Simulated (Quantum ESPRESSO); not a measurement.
# Carriers in AlGa7N8 (alloy, x = 0.875, one random ordering in a cell of 16 atoms, cell built by hand), part 4 of 7

Wanted: the gap, valleys, effective masses and constant-relaxation-time transport of AlGa7N8 (alloy, x = 0.875, one random ordering in a cell of 16 atoms, cell built by hand).

Quantum ESPRESSO 7.5; DFT PBEsol, scalar-relativistic, plane waves, GBRV ultrasoft pseudopotentials.

So far, gap on the ground-state mesh (eV): step 2 (a first look on a coarse mesh) 1.96; step 3 (relaxation) 1.98. The relaxed cell has a = 8.963 Å (conventional setting).

The structure was built from a prototype and need not be the compound's stable phase.

### Step 5. Bands over the whole zone

A mesh of 8×8×8 points at fixed density shows where the extrema lie and feeds the interpolation.

Input file nscf.in:

```
 &control
  verbosity = 'high'
    calculation='nscf',
    prefix='x',
    outdir='./tmp',
    pseudo_dir='./pseudo',
 /
 &system
  nbnd = 110
    ibrav=0,
    nat=16,
    ntyp=3,
    ecutwfc=45.0,
    ecutrho=270.0,
    occupations='fixed',
 /
 &electrons
  diago_full_acc = .true.
  diago_thr_init = 1.0d-9
    conv_thr=1.0d-12,
    mixing_beta=0.7,
    electron_maxstep=100,
 /
ATOMIC_SPECIES
 Ga     69.7230  Ga.upf
 Al     26.9815  Al.upf
 N      14.0070  N.upf
CELL_PARAMETERS angstrom
     0.000000000    4.481413492    4.481413492
     4.481413492    0.000000000    4.481413492
     4.481413492    4.481413492    0.000000000
ATOMIC_POSITIONS crystal
 Ga     0.000000000   0.000000000   0.000000000
 Ga     0.000278714   0.499721286   0.000278714
 Ga     0.499721286   0.499721286   0.000278714
 Ga     0.499721286   0.000278714   0.000278714
 Ga     0.000278714   0.499721286   0.499721286
 Ga     0.000278714   0.000278714   0.499721286
 Ga     0.499721286   0.000278714   0.499721286
 Al     0.500000000   0.500000000   0.500000000
 N      0.875032459   0.374902624   0.875032459
 N      0.875032459   0.875032459   0.875032459
 N      0.374902624   0.875032459   0.875032459
 N      0.377493671   0.377493671   0.867518986
 N      0.875032459   0.875032459   0.374902624
 N      0.867518986   0.377493671   0.377493671
 N      0.377493671   0.377493671   0.377493671
 N      0.377493671   0.867518986   0.377493671
K_POINTS automatic
 8 8 8 0 0 0
```

Launch:

```sh
$ OMP_NUM_THREADS=1 mpirun -n 4 pw.x -nk 4 -in nscf.in > nscf.out
```

The program printed:

```text
[banner, memory and clock lines left out]
Program PWSCF v.7.5

     Atomic positions and unit cell read from directory:
     ./tmp/x.save/

     Message from routine setup:
     using ibrav=0 with symmetry is DISCOURAGED, use correct ibrav instead

     G-vector sticks info

     bravais-lattice index     =            0
     lattice parameter (alat)  =      11.9765  a.u.
     unit-cell volume          =    1214.7073 (a.u.)^3
     number of atoms/cell      =           16
     number of atomic types    =            3
     number of electrons       =       176.00
     number of Kohn-Sham states=          110
     kinetic-energy cutoff     =      45.0000  Ry
     charge density cutoff     =     270.0000  Ry
     Exchange-correlation= SLA  PW   PSX  PSC
                           (   1   4  10   8   0   0   0)

     celldm(1)=  11.976471  celldm(2)=   0.000000  celldm(3)=   0.000000
     celldm(4)=   0.000000  celldm(5)=   0.000000  celldm(6)=   0.000000

     crystal axes: (cart. coord. in units of alat)
               a(1) = (   0.000000   0.707107   0.707107 )
               a(2) = (   0.707107   0.000000   0.707107 )
               a(3) = (   0.707107   0.707107   0.000000 )

     reciprocal axes: (cart. coord. in units 2 pi/alat)
               b(1) = ( -0.707107  0.707107  0.707107 )
               b(2) = (  0.707107 -0.707107  0.707107 )
               b(3) = (  0.707107  0.707107 -0.707107 )

     PseudoPot. # 1 for Ga read from file:
     ./pseudo/Ga.upf
     Pseudo is Ultrasoft + core correction, Zval = 19.0
     Using radial grid of  871 points,  6 beta functions with:
                l(1) =   0
                l(2) =   0
                l(3) =   1
                l(4) =   1
                l(5) =   2
                l(6) =   2
     Q(r) pseudized with  8 coefficients,  rinner =    1.250   1.250   1.250
                                                       1.250   1.250

     PseudoPot. # 2 for Al read from file:
     ./pseudo/Al.upf
     Pseudo is Ultrasoft + core correction, Zval =  3.0
     Using radial grid of  893 points,  3 beta functions with:
                l(1) =   0
                l(2) =   1
                l(3) =   2
     Q(r) pseudized with  8 coefficients,  rinner =    0.900   0.900   0.900
                                                       0.900   0.900

     PseudoPot. # 3 for N  read from file:
     ./pseudo/N.upf
     Pseudo is Ultrasoft + core correction, Zval =  5.0
     Using radial grid of  729 points,  4 beta functions with:
                l(1) =   0
                l(2) =   0
                l(3) =   1
                l(4) =   1
     Q(r) pseudized with  8 coefficients,  rinner =    0.900   0.900   0.900

     atomic species   valence    mass     pseudopotential
     Ga               19.00    69.72300     Ga( 1.00)
     Al                3.00    26.98150     Al( 1.00)
     N                 5.00    14.00700     N ( 1.00)

     24 Sym. Ops. (no inversion) found

   Cartesian axes

     site n.     atom                  positions (alat units)
         1        Ga     tau(   1) = (   0.0000000   0.0000000   0.0000000  )
         2        Ga     tau(   2) = (   0.3535534   0.0003942   0.3535534  )
         3        Ga     tau(   3) = (   0.3535534   0.3535534   0.7067126  )
         4        Ga     tau(   4) = (   0.0003942   0.3535534   0.3535534  )
         5        Ga     tau(   5) = (   0.7067126   0.3535534   0.3535534  )
         6        Ga     tau(   6) = (   0.3535534   0.3535534   0.0003942  )
         7        Ga     tau(   7) = (   0.3535534   0.7067126   0.3535534  )
         8        Al     tau(   8) = (   0.7071068   0.7071068   0.7071068  )
         9        N      tau(   9) = (   0.8838376   1.2374828   0.8838376  )
        10        N      tau(  10) = (   1.2374828   1.2374828   1.2374828  )
        11        N      tau(  11) = (   1.2374828   0.8838376   0.8838376  )
        12        N      tau(  12) = (   0.8803569   0.8803569   0.5338567  )
        13        N      tau(  13) = (   0.8838376   0.8838376   1.2374828  )
        14        N      tau(  14) = (   0.5338567   0.8803569   0.8803569  )
        15        N      tau(  15) = (   0.5338567   0.5338567   0.5338567  )
        16        N      tau(  16) = (   0.8803569   0.5338567   0.8803569  )

   Crystallographic axes

     site n.     atom                  positions (cryst. coord.)
         1        Ga     tau(   1) = (  0.0000000  0.0000000  0.0000000  )
         2        Ga     tau(   2) = (  0.0002787  0.4997213  0.0002787  )
         3        Ga     tau(   3) = (  0.4997213  0.4997213  0.0002787  )
         4        Ga     tau(   4) = (  0.4997213  0.0002787  0.0002787  )
         5        Ga     tau(   5) = (  0.0002787  0.4997213  0.4997213  )
         6        Ga     tau(   6) = (  0.0002787  0.0002787  0.4997213  )
         7        Ga     tau(   7) = (  0.4997213  0.0002787  0.4997213  )
         8        Al     tau(   8) = (  0.5000000  0.5000000  0.5000000  )
         9        N      tau(   9) = (  0.8750325  0.3749026  0.8750325  )
        10        N      tau(  10) = (  0.8750325  0.8750325  0.8750325  )
        11        N      tau(  11) = (  0.3749026  0.8750325  0.8750325  )
        12        N      tau(  12) = (  0.3774937  0.3774937  0.8675190  )
        13        N      tau(  13) = (  0.8750325  0.8750325  0.3749026  )
        14        N      tau(  14) = (  0.8675190  0.3774937  0.3774937  )
        15        N      tau(  15) = (  0.3774937  0.3774937  0.3774937  )
        16        N      tau(  16) = (  0.3774937  0.8675190  0.3774937  )

     number of k points=    29
                       cart. coord. in units 2pi/alat
        k(    1) = (   0.0000000   0.0000000   0.0000000), wk =   0.0039062
        k(    2) = (   0.0883883   0.0883883  -0.0883883), wk =   0.0312500
        k(    3) = (   0.1767767   0.1767767  -0.1767767), wk =   0.0312500
        k(    4) = (   0.2651650   0.2651650  -0.2651650), wk =   0.0312500
        k(    5) = (  -0.3535534  -0.3535534   0.3535534), wk =   0.0156250
        k(    6) = (   0.1767767   0.0000000   0.0000000), wk =   0.0234375
        [...]

                       cryst. coord.
        k(    1) = (   0.0000000   0.0000000   0.0000000), wk =   0.0039062
        k(    2) = (   0.0000000   0.0000000   0.1250000), wk =   0.0312500
        k(    3) = (   0.0000000   0.0000000   0.2500000), wk =   0.0312500
        k(    4) = (  -0.0000000  -0.0000000   0.3750000), wk =   0.0312500
        k(    5) = (  -0.0000000  -0.0000000  -0.5000000), wk =   0.0156250
        k(    6) = (   0.0000000   0.1250000   0.1250000), wk =   0.0234375
        [...]

     Dense  grid:    90945 G-vectors     FFT dimensions: (  64,  64,  64)

     Smooth grid:    49757 G-vectors     FFT dimensions: (  54,  54,  54)

     Dynamical RAM for                 wfc:      10.39 MB

     Dynamical RAM for     wfc (w. buffer):      10.39 MB

     Dynamical RAM for           str. fact:       4.16 MB

     Dynamical RAM for           local pot:       0.00 MB

     Dynamical RAM for          nlocal pot:      18.80 MB

     Dynamical RAM for                qrad:       3.96 MB

     Dynamical RAM for          rho,v,vnew:      10.16 MB

     Dynamical RAM for           G-vectors:       5.58 MB

     Dynamical RAM for          h,s,v(r/c):       2.22 MB

     Dynamical RAM for          <psi|beta>:       0.33 MB

     Dynamical RAM for                 psi:      20.79 MB

     Dynamical RAM for                hpsi:      20.79 MB

     Dynamical RAM for                spsi:      20.79 MB

     Dynamical RAM for      wfcinit/wfcrot:      21.06 MB

     Dynamical RAM for           addusdens:      68.34 MB

     The potential is recalculated from file :
     ./tmp/x.save/charge-density

     Starting wfcs are  120 randomized atomic wfcs

     Band Structure Calculation
     Davidson diagonalization with overlap

     Computing kpt #:     1  of     8 on this pool

     Computing kpt #:     2  of     8 on this pool

     Computing kpt #:     3  of     8 on this pool

     Computing kpt #:     4  of     8 on this pool

     Computing kpt #:     5  of     8 on this pool

     Computing kpt #:     6  of     8 on this pool

     Computing kpt #:     7  of     8 on this pool

     Computing kpt #:     8  of     8 on this pool

     ethr =  1.00E-09,  avg # of iterations = 38.0

     End of band structure calculation

          k = 0.0000 0.0000 0.0000 (  6183 PWs)   bands (ev):

   -82.0702 -82.0693 -82.0693 -82.0693 -82.0691 -82.0691 -82.0647 -82.0647
   -82.0647 -82.0647 -82.0647 -82.0647 -82.0627 -82.0627 -82.0627 -82.0625
   -82.0625 -82.0625 -82.0188 -82.0188 -82.0188  -5.5274  -4.5557  -4.5405
    -4.5405  -4.5405  -4.2104  -4.2104  -4.2104  -2.9566  -2.9566  -2.9566
    -2.9032  -2.8946  -2.8946  -2.8946  -2.8922  -2.8922  -2.8112  -2.8112
    -2.7813  -2.7813  -2.7813  -2.6679  -2.6679  -2.6679  -2.6351  -2.6351
    -2.6095  -2.6095  -2.6095  -2.6014  -2.6014  -2.6014  -2.5693  -2.5597
    -2.5597  -1.5907  -1.5907  -1.5907  -1.3264  -1.0250  -1.0250  -1.0250
     3.2613   3.2613   3.2613   3.4675   4.1719   4.1719   4.6548   7.6981
     7.6981   7.6981   7.7006   7.7006   7.7006   9.3083   9.3083   9.3083
     9.4543   9.4543   9.4855   9.4855   9.4855  10.3555  10.3555  10.3555
    12.3391  13.5981  13.5981  13.5981  15.0979  15.0979  15.0979  15.5828
    16.8238  16.8238  17.8749  19.1104  19.1104  19.1104  19.3622  20.4451
    20.4451  20.7573  20.7573  20.7573  20.8227  20.8227

          k = 0.0884 0.0884-0.0884 (  6180 PWs)   bands (ev):

   -82.0700 -82.0693 -82.0692 -82.0692 -82.0691 -82.0691 -82.0648 -82.0647
   -82.0646 -82.0646 -82.0646 -82.0646 -82.0628 -82.0627 -82.0626 -82.0626
   -82.0625 -82.0625 -82.0188 -82.0188 -82.0188  -5.4805  -4.5661  -4.5385
[...]
20.5485  20.5921  20.8280  20.8280  20.8450  20.8450

          k = 0.1768 0.1768-0.1768 (  6180 PWs)   bands (ev):

[...]
20.6499  20.6499  20.9402  20.9402  21.0091  21.0632

          k = 0.2652 0.2652-0.2652 (  6192 PWs)   bands (ev):

[...]
20.6218  20.6218  20.9559  21.1076  21.1076  21.1588

     [... levels at further points cut ...]
          k =-0.7071 0.3536 0.0000 (  6180 PWs)   bands (ev):

[...]
-2.7849  -2.7706  -2.7556  -2.7399  -2.7374  -2.7207  -2.7122  -2.6891
    -2.6704  -2.6614  -2.6427  -2.6405  -2.6291  -2.6231  -2.6150  -2.6017
    -2.4104  -2.3146  -2.2633  -2.2267  -1.2294  -1.1940  -0.9643  -0.9185
     4.5257   4.5913   4.6035   4.9189   5.9436   6.1161   6.1400   6.2639
     6.2649   6.3375   6.3748   6.5862   8.1186   8.1662   8.1890   8.2086
     8.2566   8.2653   8.2757   8.3605   9.2023   9.3769   9.3805   9.3822
    15.6615  15.6742  15.7761  15.9251  16.6956  16.7004  16.8227  16.8336
    18.0330  18.0894  18.1112  18.1358  18.2340  18.3643  18.3922  19.4295
    19.9903  20.0036  20.2189  20.2631  20.2991  20.3020

     highest occupied, lowest unoccupied level (ev):    10.3555   12.3391

     XML data file, pseudopotentials, collected wavefunctions
```

Wall time 2.6 min (4 MPI ranks of Arm Neoverse V1, shared host); peak memory 0.17 GiB; 10 min of CPU time.

This step gave:

```
gap on the band mesh : 1.984 eV
```

(Continued in part 5 of 7.)

[Launcher and loader lines and one remark on files are left out of these logs.]

[Logs are printed without paths, hosts, clocks, repeated set-up lines and the standing remarks that a program may print on its own settings, such as how far it seeks lower states.]

[Hosts, paths, dates, database ids (printed as entryN), source tags and the programs' standing remarks are cut or masked in the printed files.]
